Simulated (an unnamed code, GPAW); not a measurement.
# Ballistic transport through a Nb chain with one O atom in line, from relaxation to T(E), part 3 of 4

How well does a Nb chain with one O atom in line conduct once its atoms have relaxed, and how much do cheaper levels lose?

GPAW 26.7.0 and the unnamed code; unnamed-code plane waves; relaxation of the junction with the lead ends held (the session's first sound run).

So far, transmission at the Fermi level (one spin): step 3 (plane waves, PBE) 0.217. Also open channels of the lead at the Fermi level (one spin): step 3 6.

### 4. GPAW, dzp

Localised orbitals split the wire into layers that couple to their neighbours alone, which is what the Green's function method needs; double zeta with polarisation is the usual level for numbers.

This step: GPAW LCAO, PAW setups; Landauer transmission from Green's functions with principal layers (ASE), zero bias (GPAW 26.7.0).

run.py

```python
import json
import numpy as np
from ase import Atoms
from ase.transport.calculators import TransportCalculator
from gpaw import GPAW, FermiDirac
from gpaw.lcao.tools import get_lcao_hamiltonian
from scipy.linalg import eigh

# The junction with lead layers at both ends, along the third cell vector
device = Atoms(
    ['Nb', 'Nb', 'Nb', 'Nb', 'Nb', 'Nb', 'Nb', 'Nb', 'O', 'Nb', 'Nb', 'Nb', 'Nb', 'Nb', 'Nb', 'Nb', 'Nb'],
    positions=[
        [4.50000, 4.50000, 1.17500],
        [4.50000, 4.50000, 3.52500],
        [4.50000, 4.50000, 5.87500],
        [4.50000, 4.50000, 8.22500],
        [4.50000, 4.50000, 10.57500],
        [4.50000, 4.50000, 12.92500],
        [4.34061, 4.75871, 16.61566],
        [4.24308, 4.90870, 18.63405],
        [4.17947, 5.00922, 20.79634],
        [4.59211, 4.44297, 22.51325],
        [3.51988, 5.90505, 24.02887],
        [4.50000, 4.50000, 25.56380],
        [4.50000, 4.50000, 27.91380],
        [4.50000, 4.50000, 30.26380],
        [4.50000, 4.50000, 32.61380],
        [4.50000, 4.50000, 34.96380],
        [4.50000, 4.50000, 37.31380]],
    cell=[[9.0, 0.0, 0.0], [0.0, 9.0, 0.0], [0.0, 0.0, 38.4888]],
    pbc=True)

# One principal layer of the lead: the first 5 atoms of the device
lead = Atoms(
    ['Nb', 'Nb', 'Nb', 'Nb', 'Nb'],
    positions=[
        [4.50000, 4.50000, 1.17500],
        [4.50000, 4.50000, 3.52500],
        [4.50000, 4.50000, 5.87500],
        [4.50000, 4.50000, 8.22500],
        [4.50000, 4.50000, 10.57500]],
    cell=[[9.0, 0.0, 0.0], [0.0, 9.0, 0.0], [0.0, 0.0, 11.75]],
    pbc=True)

settings = dict(mode='lcao', basis='dzp', xc='PBE', h=0.18,
                occupations=FermiDirac(0.1), maxiter=250,
                mixer=dict(beta=0.1, nmaxold=8, weight=100.0),
                convergence=dict(density=0.0001))
energies = np.arange(-2, 2 + 1e-9, 0.025)
eta = 0.0001
n1, n2 = 1, 1
# k and -k transmit alike, so half of the mesh across the current serves
mesh = [(i, j) for i in range(n1) for j in range(n2) if (i, j) <= (-i % n1, -j % n2)]
weights = np.array([1 if (i, j) == (-i % n1, -j % n2) else 2 for i, j in mesh]) / (n1 * n2)


def ground_state(atoms, size, txt):
    atoms.calc = GPAW(kpts={'size': size, 'gamma': True}, symmetry={'tolerance': 1e-3}, txt=txt, **settings)
    atoms.get_potential_energy()
    return atoms.calc.get_fermi_level()


def blocks(atoms, fermi, points, nz, cells):
    """H - E_F S and S between cell 0 and the cells above it, at each point across the current."""
    kz = np.arange(nz) / nz
    calc = atoms.calc.fixed_density(kpts=[(*k, z) for k in points for z in kz], symmetry='off', txt=None)
    H, S = get_lcao_hamiltonian(calc)
    H = (H - fermi * S).reshape(len(H), len(points), nz, *S.shape[1:])
    S = S.reshape(H.shape[1:])
    phases = [np.exp(-2j * np.pi * kz * R) / nz for R in cells]
    return [(np.einsum('skzij,z->ksij', H, p), np.einsum('kzij,z->kij', S, p)) for p in phases]


def pair(a, b):
    return np.block([[a, b], [b.T.conj(), a]])


def count_channels(h, s, cells, nk=240):
    """Half the number of times that the lead's bands cross each energy, unfolded to its shortest repeat."""
    b = len(h) // cells
    bands = []
    for k in (np.arange(nk + 1) + 0.5) / nk:
        hk, sk = h[:b, :b].copy(), s[:b, :b].copy()
        for R in range(1, cells):
            phase, block = np.exp(2j * np.pi * k * R), slice(R * b, (R + 1) * b)
            hk += h[:b, block] * phase + (h[:b, block] * phase).T.conj()
            sk += s[:b, block] * phase + (s[:b, block] * phase).T.conj()
        w, u = eigh(sk)
        x = u[:, w > 1e-5] / w[w > 1e-5]**0.5  # drop near-dependent combinations
        bands.append(np.r_[eigh(x.T.conj() @ hk @ x, eigvals_only=True), [1e9] * (w <= 1e-5).sum()])
    below = np.array(bands)[:, :, None] < energies
    return (below[1:] != below[:-1]).sum((0, 1)) / 2


fermi_lead = ground_state(lead, (1, 1, 10), 'lead.txt')
fermi_device = ground_state(device, (1, 1, 2), 'device.txt')
T, channels, eigen, tail, misfit, shifts = [], [], [], 0.0, 0.0, []
for first in range(0, len(mesh), 384):
    points = [(i / n1, j / n2) for i, j in mesh[first:first + 384]]
    (H0k, S0k), (H1k, S1k), (H2k, _) = blocks(lead, fermi_lead, points, 5, range(3))
    [(Hk, Sk)] = blocks(device, fermi_device, points, 2, [0])
    tail = max(tail, abs(H2k).max())
    for H0, S0, H1, S1, H, S in zip(H0k, S0k, H1k, S1k, Hk, Sk):
        n = len(S0)
        # Shift the lead onto the potential of the device's first layer
        shift = ((H[:, 0, 0] - H0[:, 0, 0]) / S0[0, 0]).real.mean()
        shifts.append(shift)
        misfit = max(misfit, abs(H[:, :n, :n] - H0 - shift * S0).max())
        Tk, Ck, Ek = [], [], []
        for s in range(len(H)):
            t = s % len(H0)  # a lead without moments serves both spins
            h1, s1 = pair(H0[t] + shift * S0, H1[t] + shift * S1), pair(S0, S1)
            leads = dict(h1=h1, s1=s1, energies=energies, eta=eta, eta1=eta, eta2=eta)
            calc = TransportCalculator(h=H[s], s=S, eigenchannels=3, **leads)
            Tk.append(calc.get_transmission())
            Ek.append(np.sort(calc.eigenchannels_ne, axis=0)[::-1])
            Ck.append(count_channels(h1, s1, 10))
        T.append(Tk)
        channels.append(Ck)
        eigen.append(Ek)
T, channels = np.array(T), np.array(channels)
mean, open_channels = np.einsum('kse,k->se', T, weights), np.einsum('kse,k->se', channels, weights)

print(f'basis functions: device {len(S)}, principal layer {n}')
print(f'Fermi level: lead {fermi_lead:.4f} eV, device {fermi_device:.4f} eV; lead shifted by {np.mean(shifts):.4f} eV')
print(f'largest coupling past the next layer {tail:.2e} eV, largest misfit of the first layer {misfit:.3f} eV')
print('  E-E_F (eV)   ' + 'T (one spin)  channels')
for e, t, c in zip(energies, mean.T, open_channels.T):
    print(f'{e:10.3f}  ', *[f'{x:11.4e}' for x in t], *[f'{x:9.4f}' for x in c])

kT = 8.617333e-5 * 300
fine = np.linspace(energies[0], energies[-1], 4001)
both = np.exp(np.interp(fine, energies, np.log(np.maximum(mean.sum(0) * 2 / len(mean), 1e-30))))
fermi = lambda mu: 1 / (1 + np.exp(np.clip((fine - mu) / kT, -200, 200)))
slope = fermi(0) * (1 - fermi(0)) / kT
G = np.trapezoid(both * slope, fine) / 2
seebeck = -np.trapezoid(both * slope * fine, fine) / (2 * G * 300) * 1e6
print(f'conductance at 300 K: {G:.5g} G0 a cell; thermopower {seebeck:.4g} uV/K')
bias = [0.1, 0.2, 0.5, 1.0, 1.5, 2.0]
current = [38.74 * np.trapezoid(both * (fermi(V / 2) - fermi(-V / 2)), fine) for V in bias]
for V, I in zip(bias, current):
    print(f'current from the zero-bias T(E) at {V} V: {I:.5g} uA')
zero = abs(energies).argmin()
json.dump(dict(energies=energies.tolist(), T=mean.tolist(), channels=open_channels.tolist(), G=G, seebeck=seebeck,
               bias=bias, current=current, tail=tail, misfit=misfit, shift=np.mean(shifts), n_device=len(S), n_lead=n,
               fermi=[fermi_lead, fermi_device], energy=device.get_potential_energy(),
               moments=device.get_magnetic_moments().tolist(), mesh=mesh, weights=weights.tolist(),
               T_k=T[:, :, zero].tolist(), eigen=np.array(eigen[0]).tolist()), open('result.json', 'w'))
```

Started as:

```bash
$ OMP_NUM_THREADS=1 OPENBLAS_NUM_THREADS=1 python run.py
```

Output:

```text
basis functions: device 477, principal layer 145
Fermi level: lead -2.3978 eV, device -2.2891 eV; lead shifted by -0.0158 eV
largest coupling past the next layer 3.09e-07 eV, largest misfit of the first layer 0.199 eV
  E-E_F (eV)   T (one spin)  [channel counts left out]
    -2.000    1.6144e-02
    -1.975    2.0023e-02
    -1.950    2.5384e-02
    -1.925    3.3008e-02
    -1.900    4.4203e-02
    -1.875    6.1211e-02
    -1.850    8.7928e-02
    -1.825    1.3098e-01
    -1.800    2.0140e-01
    -1.775    3.2641e-01
    -1.750    6.3388e-01
    -1.725    6.9805e-01
    -1.700    3.3048e-01
    -1.675    1.8905e-01
    -1.650    1.2566e-01
    -1.625    9.0959e-02
[...]
1.825    4.9467e-01
     1.850    5.1789e-01
     1.875    5.6380e-01
     1.900    6.2359e-01
     1.925    8.1631e-01
     1.950    7.4185e-01
     1.975    8.2229e-01
     2.000    8.2618e-01
conductance at 300 K: 0.2954 G0 a cell; thermopower 6.224 uV/K
current from the zero-bias T(E) at 0.1 V: 2.3047 uA
current from the zero-bias T(E) at 0.2 V: 4.5811 uA
current from the zero-bias T(E) at 0.5 V: 11.073 uA
current from the zero-bias T(E) at 1.0 V: 22.828 uA
current from the zero-bias T(E) at 1.5 V: 37.275 uA
current from the zero-bias T(E) at 2.0 V: 45.282 uA
```

Numbers from this step:

```
conductance                                    : 0.2954 G₀
largest coupling past the next principal layer : 3.09e-7 eV
largest misfit of the first principal layer    : 0.1993 eV
shift that aligns the lead                     : -0.01580 eV
basis functions of the junction                : 477
basis functions of a principal layer           : 145
transmission at the Fermi level (one spin)     : 0.2739
```

One spin. The transmission, zone mean by energy, zero at the Fermi level:

energy (eV), transmission, zone mean and a bar:
```
   -2.000      0.016 
   -1.900      0.044 #
   -1.800      0.201 #######
   -1.725      0.698 #########################
   -1.700      0.330 ############
   -1.600      0.070 ##
   -1.500      0.064 ##
   -1.400      0.031 #
   -1.300      0.047 #
   -1.200      0.030 #
   -1.100      0.017 
   -1.000      0.019 
   -0.900      0.032 #
   -0.800      0.068 ##
   -0.700      0.149 #####
   -0.600      0.196 #######
   -0.500      0.162 #####
   -0.400      0.203 #######
   -0.300      0.215 #######
   -0.200      0.225 ########
   -0.100      0.251 #########
   -0.050      0.455 ################
    0.000      0.274 ##########
    0.100      0.297 ##########
    0.200      0.328 ############
    0.300      0.364 #############
    0.400      0.411 ###############
    0.500      0.488 #################
    0.600      0.603 ######################
    0.675      0.650 #######################
    0.700      0.636 #######################
    0.800      0.447 ################
    0.900      0.300 ###########
    1.000      0.272 #########
    1.100      0.327 ############
    1.200      0.458 ################
    1.300      0.611 ######################
    1.375      0.652 ########################
    1.400      0.645 #######################
    1.500      0.561 ####################
    1.600      0.479 #################
    1.700      0.459 ################
    1.800      0.475 #################
    1.900      0.624 ######################
    1.925      0.816 ##############################
    2.000      0.826 ##############################
```

Not self-consistent under bias; the bias window is split evenly. Table of current through one cell, from the zero-bias transmission by bias:

| bias (V) | current through one cell, from the zero-bias transmission (μA) |
| --- | --- |
| 0.100 | 2.30 |
| 0.200 | 4.58 |
| 0.500 | 11.1 |
| 1.000 | 22.8 |
| 1.500 | 37.3 |
| 2.000 | 45.3 |

The transmission of the three most open eigenchannels by energy, zero at the Fermi level:

| energy (eV) | channel 1 | channel 2 | channel 3 |
| --- | --- | --- | --- |
| -2.000 | 0.0142 | 0.00191 | 6.4e-5 |
| -1.900 | 0.0371 | 0.00699 | 9.4e-5 |
| -1.800 | 0.144 | 0.0577 | 1.4e-4 |
| -1.700 | 0.196 | 0.134 | 2.4e-4 |
| -1.600 | 0.0455 | 0.0236 | 8.7e-4 |
| -1.500 | 0.0508 | 0.00968 | 0.00324 |
| -1.400 | 0.0228 | 0.00556 | 0.00275 |
| -1.300 | 0.0320 | 0.00965 | 0.00354 |
| -1.200 | 0.0172 | 0.00815 | 0.00243 |
| -1.100 | 0.00788 | 0.00467 | 0.00275 |
| -1.000 | 0.0112 | 0.00532 | 0.00138 |
| -0.900 | 0.0264 | 0.00460 | 7.4e-4 |
| -0.800 | 0.0621 | 0.00385 | 0.00182 |
| -0.700 | 0.146 | 0.00240 | 3.4e-4 |
| -0.600 | 0.196 | 3.8e-4 | 1.3e-4 |
| -0.500 | 0.160 | 0.00143 | 2.3e-4 |
| -0.400 | 0.201 | 0.00270 | 2.2e-4 |
| -0.300 | 0.211 | 0.00330 | 3.3e-4 |
| -0.200 | 0.220 | 0.00350 | 8.0e-4 |
| -0.100 | 0.242 | 0.00447 | 0.00401 |
| 0.000 | 0.265 | 0.00384 | 0.00367 |
| 0.100 | 0.290 | 0.00375 | 0.00207 |
| 0.200 | 0.322 | 0.00378 | 0.00238 |
| 0.300 | 0.357 | 0.00375 | 0.00312 |
| 0.400 | 0.402 | 0.00435 | 0.00369 |
| 0.500 | 0.478 | 0.00590 | 0.00362 |
| 0.600 | 0.592 | 0.00712 | 0.00352 |
| 0.700 | 0.625 | 0.00744 | 0.00330 |
| 0.800 | 0.437 | 0.00689 | 0.00282 |
| 0.900 | 0.291 | 0.00580 | 0.00211 |
| 1.000 | 0.265 | 0.00465 | 0.00163 |
| 1.100 | 0.321 | 0.00375 | 0.00172 |
| 1.200 | 0.452 | 0.00313 | 0.00193 |
| 1.300 | 0.606 | 0.00266 | 0.00206 |
| 1.400 | 0.640 | 0.00223 | 0.00201 |
| 1.500 | 0.557 | 0.00195 | 0.00155 |
| 1.600 | 0.476 | 0.00160 | 9.7e-4 |
| 1.700 | 0.458 | 5.8e-4 | 2.7e-5 |
| 1.800 | 0.474 | 7.5e-4 | 4.6e-5 |
| 1.900 | 0.623 | 4.9e-4 | 4.3e-7 |
| 2.000 | 0.824 | 0.00238 | 3.9e-7 |

At the Fermi level T is 0.274 against 0.217 in plane waves. Couplings past the next layer reach 3.1e-7 eV, small enough to drop; the matrix elements of the cell's first layer differ from the bulk lead's by up to 0.20 eV. That layer keeps its own values in the calculation, and only beyond it is the lead taken as perfect. The Fermi levels of lead and junction count from different zeros of potential, one for each periodic cell; with both set to zero, the small remaining shift is what aligns them. By hand: G = 0.2954 × 77.48 μS = 22.9 μS, a resistance of 43.7 kΩ; at 0.1 V a linear junction would pass 2.29 μA, and the integral over the bias window gives 2.30 μA.

### 5. Single-zeta polarised basis

One radial function a shell plus polarisation makes the matrices smaller; the question is what that costs.

Changes to run.py since step 4:

```diff
@@ -44,3 +44,3 @@
 
-settings = dict(mode='lcao', basis='dzp', xc='PBE', h=0.18,
+settings = dict(mode='lcao', basis='szp(dzp)', xc='PBE', h=0.18,
                 occupations=FermiDirac(0.1), maxiter=250,
```

Output:

```text
basis functions: device 265, principal layer 80
Fermi level: lead -2.5969 eV, device -2.5310 eV; lead shifted by -0.0143 eV
largest coupling past the next layer 3.02e-07 eV, largest misfit of the first layer 0.211 eV
  E-E_F (eV)   T (one spin)  [channel counts left out]
    -2.000    2.0723e-02
    -1.975    2.6065e-02
    -1.950    3.3381e-02
[...]
1.975    2.4372e-01
     2.000    2.5596e-01
conductance at 300 K: 0.27995 G0 a cell; thermopower 13.55 uV/K
current from the zero-bias T(E) at 0.1 V: 2.2358 uA
current from the zero-bias T(E) at 0.2 V: 4.6232 uA
current from the zero-bias T(E) at 0.5 V: 10.777 uA
current from the zero-bias T(E) at 1.0 V: 20.898 uA
current from the zero-bias T(E) at 1.5 V: 33.377 uA
current from the zero-bias T(E) at 2.0 V: 46.46 uA
```

Numbers from this step:

- conductance: 0.2799 G₀
- largest coupling past the next principal layer: 3.02e-7 eV
- largest misfit of the first principal layer: 0.2109 eV
- shift that aligns the lead: -0.01432 eV
- basis functions of the junction: 265
- basis functions of a principal layer: 80
- transmission at the Fermi level (one spin): 0.2545

One spin. Transmission, zone mean against energy, zero at the Fermi level:

energy (eV), transmission, zone mean and a bar:
```
   -2.000      0.021 
   -1.900      0.058 #
   -1.800      0.230 #######
   -1.725      0.657 ######################
   -1.700      0.376 ############
   -1.600      0.099 ###
   -1.500      0.051 #
   -1.400      0.057 #
   -1.300      0.026 
   -1.200      0.071 ##
   -1.125      0.888 ##############################
   -1.100      0.328 ###########
   -1.000      0.042 #
   -0.900      0.019 
   -0.800      0.031 
   -0.700      0.082 ##
   -0.600      0.083 ##
   -0.500      0.097 ###
   -0.400      0.140 ####
   -0.300      0.161 #####
   -0.200      0.189 ######
   -0.100      0.234 #######
   -0.075      0.800 ###########################
    0.000      0.255 ########
    0.100      0.284 #########
    0.200      0.316 ##########
    0.300      0.348 ###########
    0.400      0.387 #############
    0.500      0.442 ###############
    0.600      0.527 ##################
    0.700      0.645 ######################
    0.800      0.734 #########################
    0.900      0.647 ######################
    1.000      0.478 ################
    1.100      0.413 ##############
    1.200      0.442 ###############
    1.300      0.491 ################
    1.325      0.496 ################
    1.400      0.479 ################
    1.500      0.406 #############
    1.600      0.331 ###########
    1.700      0.279 #########
    1.800      0.250 ########
    1.900      0.347 ###########
    2.000      0.256 ########
```

The conductance, 0.280 G₀, lies 5.2 % below that of the dzp run. One computed point stands apart from its neighbours (T = 0.800 at -0.075 eV, between 0.234 and 0.257), which enters the thermal average.

### 6. Minimal basis

The minimal basis is the cheapest rung: no second zeta and no polarisation.

Changes to run.py since step 5:

```diff
@@ -44,3 +44,3 @@
 
-settings = dict(mode='lcao', basis='szp(dzp)', xc='PBE', h=0.18,
+settings = dict(mode='lcao', basis='sz(dzp)', xc='PBE', h=0.18,
                 occupations=FermiDirac(0.1), maxiter=250,
```

Output:

```text
basis functions: device 212, principal layer 65
Fermi level: lead -2.6645 eV, device -2.5935 eV; lead shifted by -0.0194 eV
largest coupling past the next layer 2.94e-07 eV, largest misfit of the first layer 0.208 eV
  E-E_F (eV)   T (one spin)  [channel counts left out]
    -2.000    2.3082e-02
    -1.975    2.9338e-02
    -1.950    3.7999e-02
[...]
1.975    2.1015e-01
     2.000    2.1232e-01
conductance at 300 K: 0.28471 G0 a cell; thermopower 18.25 uV/K
current from the zero-bias T(E) at 0.1 V: 2.2901 uA
current from the zero-bias T(E) at 0.2 V: 4.7744 uA
current from the zero-bias T(E) at 0.5 V: 10.939 uA
current from the zero-bias T(E) at 1.0 V: 20.778 uA
current from the zero-bias T(E) at 1.5 V: 32.624 uA
current from the zero-bias T(E) at 2.0 V: 46.292 uA
```

Numbers from this step:

```
conductance                                    : 0.2847 G₀
largest coupling past the next principal layer : 2.94e-7 eV
largest misfit of the first principal layer    : 0.2077 eV
shift that aligns the lead                     : -0.01945 eV
basis functions of the junction                : 212
basis functions of a principal layer           : 65
transmission at the Fermi level (one spin)     : 0.2537
```

One spin. Transmission, zone mean against energy, zero at the Fermi level:

| energy (eV) | transmission, zone mean |
| --- | --- |
| -2.000 | 0.0231 |
| -1.900 | 0.0679 |
| -1.800 | 0.284 |
| -1.750 | 0.731 |
| -1.700 | 0.332 |
| -1.600 | 0.0980 |
| -1.500 | 0.0513 |
| -1.400 | 0.0449 |
| -1.375 | 0.192 |
| -1.300 | 0.0255 |
| -1.200 | 0.0513 |
| -1.100 | 0.821 |
| -1.000 | 0.0588 |
| -0.900 | 0.0203 |
| -0.800 | 0.0289 |
| -0.700 | 0.0746 |
| -0.600 | 0.0723 |
| -0.500 | 0.0891 |
| -0.400 | 0.132 |
| -0.300 | 0.155 |
| -0.200 | 0.186 |
| -0.100 | 0.236 |
| -0.075 | 0.981 |
| 0.000 | 0.254 |
| 0.100 | 0.283 |
| 0.200 | 0.314 |
| 0.300 | 0.344 |
| 0.400 | 0.379 |
| 0.500 | 0.430 |
| 0.600 | 0.506 |
| 0.700 | 0.611 |
| 0.800 | 0.712 |
| 0.850 | 0.727 |
| 0.900 | 0.698 |
| 1.000 | 0.554 |
| 1.100 | 0.454 |
| 1.200 | 0.446 |
| 1.300 | 0.464 |
| 1.400 | 0.439 |
| 1.500 | 0.369 |
| 1.600 | 0.300 |
| 1.700 | 0.254 |
| 1.800 | 0.226 |
| 1.900 | 0.238 |
| 2.000 | 0.212 |

The conductance, 0.285 G₀, lies 3.6 % below that of the dzp run. One computed point stands apart from its neighbours (T = 0.981 at -0.075 eV, between 0.236 and 0.252), which enters the thermal average.

(Continued in part 4 of 4.)

[Logs are printed without paths, hosts, clocks, repeated set-up lines and the standing remarks that a program may print on its own settings, such as how far it seeks lower states.]

[Hosts, paths, dates, database ids (printed as entryN), source tags and the programs' standing remarks are cut or masked in the printed files.]
